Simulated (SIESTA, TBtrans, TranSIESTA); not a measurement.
# 4 layers of CaO(001) between Ta(100) leads: electron transport, part 2 of 3

Aim: the current through 4 layers of CaO(001) between Ta(100) leads as the bias grows, with the potential solved under bias. The current runs along the third cell vector; the first and last atoms are layers of the leads.

SIESTA 5.4.2, TranSIESTA 5.4.2 and TBtrans 5.4.2; PBE, numerical atomic orbitals (DZP), PseudoDojo norm-conserving files converted to PSML; Green functions with half-infinite leads (the session's first sound run).

So far. Step 2 (One principal layer of the lead): SIESTA lists orbital radii in bohr. The longest on the lead's atoms, 6.78 bohr, is 3.59 Å, so two such orbitals overlap up to 7.17 Å; the nearest atoms of layers two apart are 8.63 Å apart. The projectors of the pseudopotentials let the Hamiltonian reach a little farther than the overlap.

## (3) Self-consistent junction, 0 V

This step: PBE, numerical atomic orbitals (DZP), PseudoDojo norm-conserving files converted to PSML; open system by non-equilibrium Green functions (TranSIESTA 5.4.2).

The scattering region is made self-consistent with the leads attached; the density comes from a contour in the complex plane, and the charge is free to flow in or out.

Contents of DEV.fdf:

```
SystemLabel DEV
NumberOfAtoms 20
NumberOfSpecies 3
%block ChemicalSpeciesLabel
  1 73 Ta
  2 8 O
  3 20 Ca
%endblock ChemicalSpeciesLabel
LatticeConstant 1.0 Ang
%block LatticeVectors
  3.320000 0.000000 0.000000
  0.000000 3.320000 0.000000
  0.000000 0.000000 29.980000
%endblock LatticeVectors
AtomicCoordinatesFormat Ang
%block AtomicCoordinatesAndAtomicSpecies
  0.000000 0.000000 0.830000 1
  1.660000 1.660000 2.490000 1
  0.000000 0.000000 4.150000 1
  1.660000 1.660000 5.810000 1
  0.000000 0.000000 7.470000 1
  1.660000 1.660000 9.130000 1
  1.660000 1.660000 11.330000 2
  0.000000 0.000000 11.330000 3
  0.000000 0.000000 13.770000 2
  1.660000 1.660000 13.770000 3
  1.660000 1.660000 16.210000 2
  0.000000 0.000000 16.210000 3
  0.000000 0.000000 18.650000 2
  1.660000 1.660000 18.650000 3
  0.000000 0.000000 20.850000 1
  1.660000 1.660000 22.510000 1
  0.000000 0.000000 24.170000 1
  1.660000 1.660000 25.830000 1
  0.000000 0.000000 27.490000 1
  1.660000 1.660000 29.150000 1
%endblock AtomicCoordinatesAndAtomicSpecies
XC.Functional GGA
XC.Authors PBE
PAO.BasisSize DZP
PAO.EnergyShift 0.01 Ry
PAO.SplitNorm 0.15
Mesh.Cutoff 300 Ry
ElectronicTemperature 300 K
Spin non-polarized
MaxSCFIterations 200
SCF.MustConverge true
SCF.DM.Tolerance 0.002
SCF.H.Tolerance 0.03 eV
TS.SCF.DM.Tolerance 0.0001
TS.SCF.H.Tolerance 2.205e-04 Ry
SCF.Mixer.Method Pulay
SCF.Mixer.Weight 0.05
SCF.Mixer.History 10
WriteMullikenPop 1
%block kgrid.MonkhorstPack
  8 0 0 0.0
  0 8 0 0.0
  0 0 2 0.0
%endblock kgrid.MonkhorstPack
%block TS.Elecs
  Left
  Right
%endblock TS.Elecs
%block TS.Elec.Left
  HS ELEC.TSHS
  DM-init bulk
  chemical-potential Left
  semi-inf-direction -A3
  electrode-position 1
  bulk true
  Eta 0.0001 eV
  Out-of-core true
  tbt.Out-of-core false
%endblock TS.Elec.Left
%block TS.Elec.Right
  HS ELEC.TSHS
  DM-init bulk
  chemical-potential Right
  semi-inf-direction +A3
  electrode-position end -1
  bulk true
  Eta 0.0001 eV
  Out-of-core true
  tbt.Out-of-core false
%endblock TS.Elec.Right
%block TS.ChemPots
  Left
  Right
%endblock TS.ChemPots
%block TS.ChemPot.Left
  mu V/2
  contour.eq
    begin
      C-Left
      T-Left
    end
%endblock TS.ChemPot.Left
%block TS.Contour.C-Left
  part circle
  from -90.0 eV + V/2 to -10 kT + V/2
  points 40
  method g-legendre
%endblock TS.Contour.C-Left
%block TS.Contour.T-Left
  part tail
  from prev to inf
  points 10
  method g-fermi
%endblock TS.Contour.T-Left
%block TS.ChemPot.Right
  mu -V/2
  contour.eq
    begin
      C-Right
      T-Right
    end
%endblock TS.ChemPot.Right
%block TS.Contour.C-Right
  part circle
  from -90.0 eV - V/2 to -10 kT - V/2
  points 40
  method g-legendre
%endblock TS.Contour.C-Right
%block TS.Contour.T-Right
  part tail
  from prev to inf
  points 10
  method g-fermi
%endblock TS.Contour.T-Right
TS.Elecs.Neglect.Principal true
TS.Contours.Eq.Pole 2.5 eV
%block TS.Contours.nEq
  neq
%endblock TS.Contours.nEq
%block TS.Contour.nEq.neq
  part line
  from -|V|/2 - 5 kT to |V|/2 + 5 kT
  delta 0.02 eV
  method mid-rule
%endblock TS.Contour.nEq.neq
Diag.ParallelOverK true
SaveElectrostaticPotential true
DM.UseSaveDM true
SolutionMethod transiesta
TS.Voltage 0 eV
TS.SCF.dQ.Converge false
TS.Contours.nEq.Eta 0.005 eV
```

Started as:

```console
OMP_NUM_THREADS=1 mpirun -n 4 siesta DEV.fdf > main.scf0.out
```

What it wrote:

```text
[set-up: chosen lines alone; mixer, timer, moment and ruler lines and repeats of a warning are left out throughout]
                           *  WELCOME TO SIESTA  *
reinit: Reading from file DEV.fdf
reinit: System Label: DEV
Semicore shell(s) with  8 electrons included in the valence for Ta
Semicore shell(s) with  8 electrons included in the valence for Ca
# WARNING: This information might be incomplete!
siesta: System type = bulk
initatomlists: Number of atoms, orbitals, and projectors:     20   316   508
redata: Spin configuration                          = none
redata: Mesh Cutoff                                 =   300.0000 Ry
redata: Max. number of SCF Iter                     =      200
Total number of electrons:   220.000000
siesta: k-grid: Number of k-points = 77
Electrode: Left has very few k-points in the semi-infinite direction, at least 20 is recommended.
ts: Voltage                                         =    0.0000 Volts
ts: Electronic temperature                          =  300.000000 K
ts: Solution method                                 =    BTD
ts:           >> Electrodes <<
ts: >> Left
ts:   Semi-infinite direction for electrode         = negative wrt. E3
ts:   Chemical shift                                =    0.000000 eV
ts:   Electronic temperature                        =  300.000000 K
ts:   Bulk H, S in electrode region                 =    T
ts: >> Right
ts:   Semi-infinite direction for electrode         = positive wrt. E3
ts:   Chemical shift                                =    0.000000 eV
ts:   Electronic temperature                        =  300.000000 K
ts:   Bulk H, S in electrode region                 =    T
ts:            >> Residual contour <<
ts:    Number of poles                              =   16
ts:          >> Equilibrium contour <<
 Left principal cell is perfect!
 Right principal cell is perfect!
Attempting to read DM, EDM from TSDE file... Failed...
Attempting to read DM from file... Failed...
transiesta: Initialization run using siesta
InitMesh: MESH = 36 x 36 x 320 = 414720
InitMesh: Mesh cutoff (required, used) =   300.000   314.875 Ry
[...]
iscf     Eharris(eV)        E_KS(eV)     FreeEng(eV)     dDmax    Ef(eV) dHmax(eV)
   scf:    1   -27144.673095   -27232.308502   -27232.335810  1.445253 -2.745595 44.254857
   scf:    2   -25505.003705   -26711.998299   -26712.045660  1.100224 -3.661061304.426127
   scf:    3   -27348.412937   -27243.225759   -27243.257689  0.900655 -2.987389 45.978997
   scf:    4   -27238.479589   -27243.441373   -27243.474897  0.144310 -3.053759 48.150234
   scf:    5   -27256.098264   -27250.214690   -27250.247437  0.053511 -3.053675 36.655886
   scf:    6   -27212.912351   -27251.069466   -27251.099848  0.294805 -3.102141 44.063291
   scf:    7   -27262.861958   -27263.555427   -27263.596667  0.114199 -3.373255  2.258106
   scf:    8   -27242.617401   -27257.470226   -27257.506997  0.181203 -3.449225 29.357673
   scf:    9   -27263.412397   -27260.929345   -27260.968234  0.056168 -3.502460 22.999121
   scf:   10   -27263.653402   -27262.423663   -27262.463555  0.019226 -3.522541 16.673437
   scf:   11   -27255.430936   -27262.538574   -27262.579943  0.099098 -3.659264 19.182507
   scf:   12   -27262.057406   -27262.359912   -27262.398933  0.030755 -3.665714 18.630715
   scf:   13   -27264.402743   -27264.418786   -27264.459951  0.064342 -3.597246  0.395499
   scf:   14   -27264.397290   -27264.417485   -27264.458332  0.017882 -3.618534  1.461243
   scf:   15   -27264.419005   -27264.432234   -27264.473372  0.008805 -3.621042  0.687403
   scf:   16   -27264.430538   -27264.434081   -27264.475191  0.004018 -3.623579  0.354443
   scf:   17   -27264.432005   -27264.434652   -27264.475913  0.003757 -3.627341  0.441546
   scf:   18   -27264.434010   -27264.435454   -27264.476875  0.001733 -3.626763  0.279480
   scf:   19   -27264.435930   -27264.435888   -27264.477416  0.001500 -3.630204  0.029596
SCF Convergence by DM+H criterion
max |DM_out - DM_in|         :     0.0014997657
max |H_out - H_in|      (eV) :     0.0295957059
SCF cycle converged after 19 iterations
[...]
*  WELCOME TO TRANSIESTA  *
[...]
transiesta: Initializing bulk DM in electrodes.
[...]
transiesta: Charge distribution, target =    220.00000
Total charge                  [Q]  :    219.97830
Device                        [D]  :    113.98435
Left                          [E1] :    49.98545
Left                 / device [C1] :     2.00425
Right                         [E2] :    49.98545
Right                / device [C2] :     2.00425
Other                         [O]  :      2.01455
Excess charge                [dQ]  : -2.17006E-02
ts-q:         D        E1        C1        E2        C2         dQ
ts-q:   114.230    49.985     2.166    49.985     2.164  0.546E+00
[...]
iscf     Eharris(eV)        E_KS(eV)     FreeEng(eV)     dDmax    Ef(eV) dHmax(eV)
ts-scf:    1   -31977.730864   -31972.264112   -31972.264112  0.181334 -3.630204  7.807509
ts-q:   117.573    49.985    -6.775    49.985     0.185 -0.703E+01
ts-scf:    2   -30177.354311   -31307.152010   -31307.152010  2.332731 -3.630204171.677179
[... further lines left out ...]
ts-q:   113.995    49.985     2.011    49.985     2.010  0.129E-02
ts-scf:   20   -31967.048650   -31967.105763   -31967.105763  0.001435 -3.630204  0.041860
ts-q:   113.996    49.985     2.011    49.985     2.011  0.408E-02
ts-scf:   21   -31967.172142   -31967.138655   -31967.138655  0.000439 -3.630204  0.048321
ts-q:   113.996    49.985     2.011    49.985     2.011  0.415E-02
ts-scf:   22   -31967.155876   -31967.147258   -31967.147258  0.000059 -3.630204  0.042253
ts-q:   113.996    49.985     2.011    49.985     2.011  0.422E-02
ts-scf:   23   -31967.154972   -31967.151108   -31967.151108  0.000170 -3.630204  0.038120
ts-q:   113.996    49.985     2.011    49.985     2.011  0.418E-02
ts-scf:   24   -31967.136956   -31967.144036   -31967.144036  0.000090 -3.630204  0.037078
ts-q:   113.996    49.985     2.011    49.985     2.011  0.406E-02
ts-scf:   25   -31967.147845   -31967.145954   -31967.145954  0.000092 -3.630204  0.037527
ts-q:   113.996    49.985     2.011    49.985     2.012  0.377E-02
ts-scf:   26   -31967.077399   -31967.111710   -31967.111710  0.001134 -3.630204  0.027546
ts-q:   113.996    49.985     2.011    49.985     2.011  0.336E-02
ts-scf:   27   -31967.095054   -31967.103430   -31967.103430  0.000723 -3.630204  0.016672
ts-q:   113.996    49.985     2.011    49.985     2.011  0.323E-02
ts-scf:   28   -31967.089081   -31967.096270   -31967.096270  0.000264 -3.630204  0.011294
ts-q:   113.996    49.985     2.011    49.985     2.011  0.307E-02
ts-scf:   29   -31967.052167   -31967.074237   -31967.074237  0.000192 -3.630204  0.006661
ts-q:   113.996    49.985     2.011    49.985     2.011  0.322E-02
ts-scf:   30   -31967.085833   -31967.080018   -31967.080018  0.000324 -3.630204  0.001727
ts-q:   113.996    49.985     2.011    49.985     2.011  0.325E-02
ts-scf:   31   -31967.081628   -31967.080820   -31967.080820  0.000057 -3.630204  0.001769
SCF Convergence by DM+H criterion
max |DM_out - DM_in|         :     0.0000566823
max |H_out - H_in|      (eV) :     0.0017687793
     Q(TS) - Q(dev)          :     0.0032496838
SCF cycle converged after 31 iterations
[...]
siesta: E_KS(eV) =           -27264.4649
[...]
Max    2.576772    constrained
[...]
Max    2.576772    constrained
[...]
transiesta: Charge distribution, target =    220.00000
Total charge                  [Q]  :    220.00325
Device                        [D]  :    113.99552
Left                          [E1] :    49.98545
Left                 / device [C1] :     2.01121
Right                         [E2] :    49.98545
Right                / device [C2] :     2.01107
Other                         [O]  :      2.01455
Excess charge                [dQ]  :  3.24968E-03
[...]
siesta: Final energy (eV):
siesta:  Band Struct. =   -6236.363803
siesta:       Kinetic =    8245.395789
siesta:       Hartree =    5138.451500
siesta:         Edftu =       0.000000
siesta:       Eso     =       0.000000
siesta:    Ext. field =       0.000000
siesta:         Exch. =   -5674.636626
siesta:         Corr. =    -415.941902
siesta:     Bulk bias =       0.000000
siesta:   Exch.-corr. =   -6090.578528
siesta:  Ion-electron =  -20158.971502
siesta:       Ion-ion =  -14398.762170
siesta:       Ekinion =       0.000000
siesta: D3 dispersion =       0.000000
siesta:         Total =  -27264.464909
ts:         E-dN  =       0.000000
ts:     Band Stru =   -3108.975546
ts:       Kinetic =    4547.018922
ts:      Ion-elec =  -21163.210545
ts:         Total =  -31967.080820
siesta:         Fermi =      -3.630204
siesta: Atomic forces (eV/Ang):
siesta:      1   -0.000000    0.000000    0.001400
siesta:      2   -0.000000    0.000000   -0.004506
siesta:      3    0.000001    0.000006   -0.070175
siesta:      4   -0.000000   -0.000006    0.640879
siesta:      5   -0.000000   -0.000000    0.777654
siesta:      6   -0.000000   -0.000000   -2.575225
siesta:      7    0.000000    0.000000    0.866509
siesta:      8   -0.000000   -0.000000   -0.538017
siesta:      9    0.000000   -0.000000   -0.013196
siesta:     10   -0.000000    0.000000    0.014661
siesta:     11    0.000000   -0.000000    0.013583
siesta:     12   -0.000000    0.000000   -0.015283
siesta:     13    0.000000    0.000000   -0.866198
siesta:     14   -0.000000   -0.000000    0.537756
siesta:     15   -0.000000   -0.000000    2.576772
siesta:     16   -0.000000   -0.000000   -0.776329
siesta:     17   -0.000000   -0.000006   -0.644223
siesta:     18    0.000001    0.000006    0.071429
siesta:     19   -0.000000    0.000000    0.004264
siesta:     20   -0.000000    0.000000   -0.001753
siesta: ----------------------------------------
siesta:    Tot    0.000000    0.000000    0.000002
[...]
WARNING: BASIS_ENTHALPY and BASIS_HARRIS_ENTHALPY files are deprecated. They will be removed in future releases.
[...]
Mulliken Atomic Populations:
Atom #   charge [q] valence [e]  Species
     1    -0.000000   13.000000  Ta
     2    -0.000007   13.000007  Ta
     3    -0.002222   13.002222  Ta
     4     0.003897   12.996103  Ta
     5     0.071029   12.928971  Ta
     6    -0.125847   13.125847  Ta
     7    -0.910732    6.910732  O
     8     0.906631    9.093369  Ca
     9    -1.051749    7.051749  O
    10     1.107355    8.892645  Ca
    11    -1.051750    7.051750  O
    12     1.107357    8.892643  Ca
    13    -0.910738    6.910738  O
    14     0.906632    9.093368  Ca
    15    -0.125830   13.125830  Ta
    16     0.070983   12.929017  Ta
    17     0.003955   12.996045  Ta
    18    -0.002207   13.002207  Ta
    19    -0.000007   13.000007  Ta
    20     0.000000   13.000000  Ta
--------------------
 Total    -0.003250
[...]
Job completed
Job completed
```

It took 4.6 min on 4 MPI ranks of Arm Neoverse V1, shared host; peak memory 1.1 GiB.

Numbers from this step:

```yaml
orbitals: 316
excess_charge_of_the_open_region: 0.00325 e
```

The open region is not held to a fixed charge; it ends 0.0032 electron over neutrality, which is small. The largest force on an atom between the electrode layers and over 3 Å from them is 2.6 eV/Å, so this geometry lies well off its minimum at this level.

(Continued in part 3 of 3.)

[Logs are printed without paths, hosts, clocks, repeated set-up lines and the standing remarks that a program may print on its own settings, such as how far it seeks lower states.]

[Hosts, paths, dates, database ids (printed as entryN), source tags and the programs' standing remarks are cut or masked in the printed files.]

[The hand estimate by Mott's formula is printed only where it lies within 25 % of the full integral.]
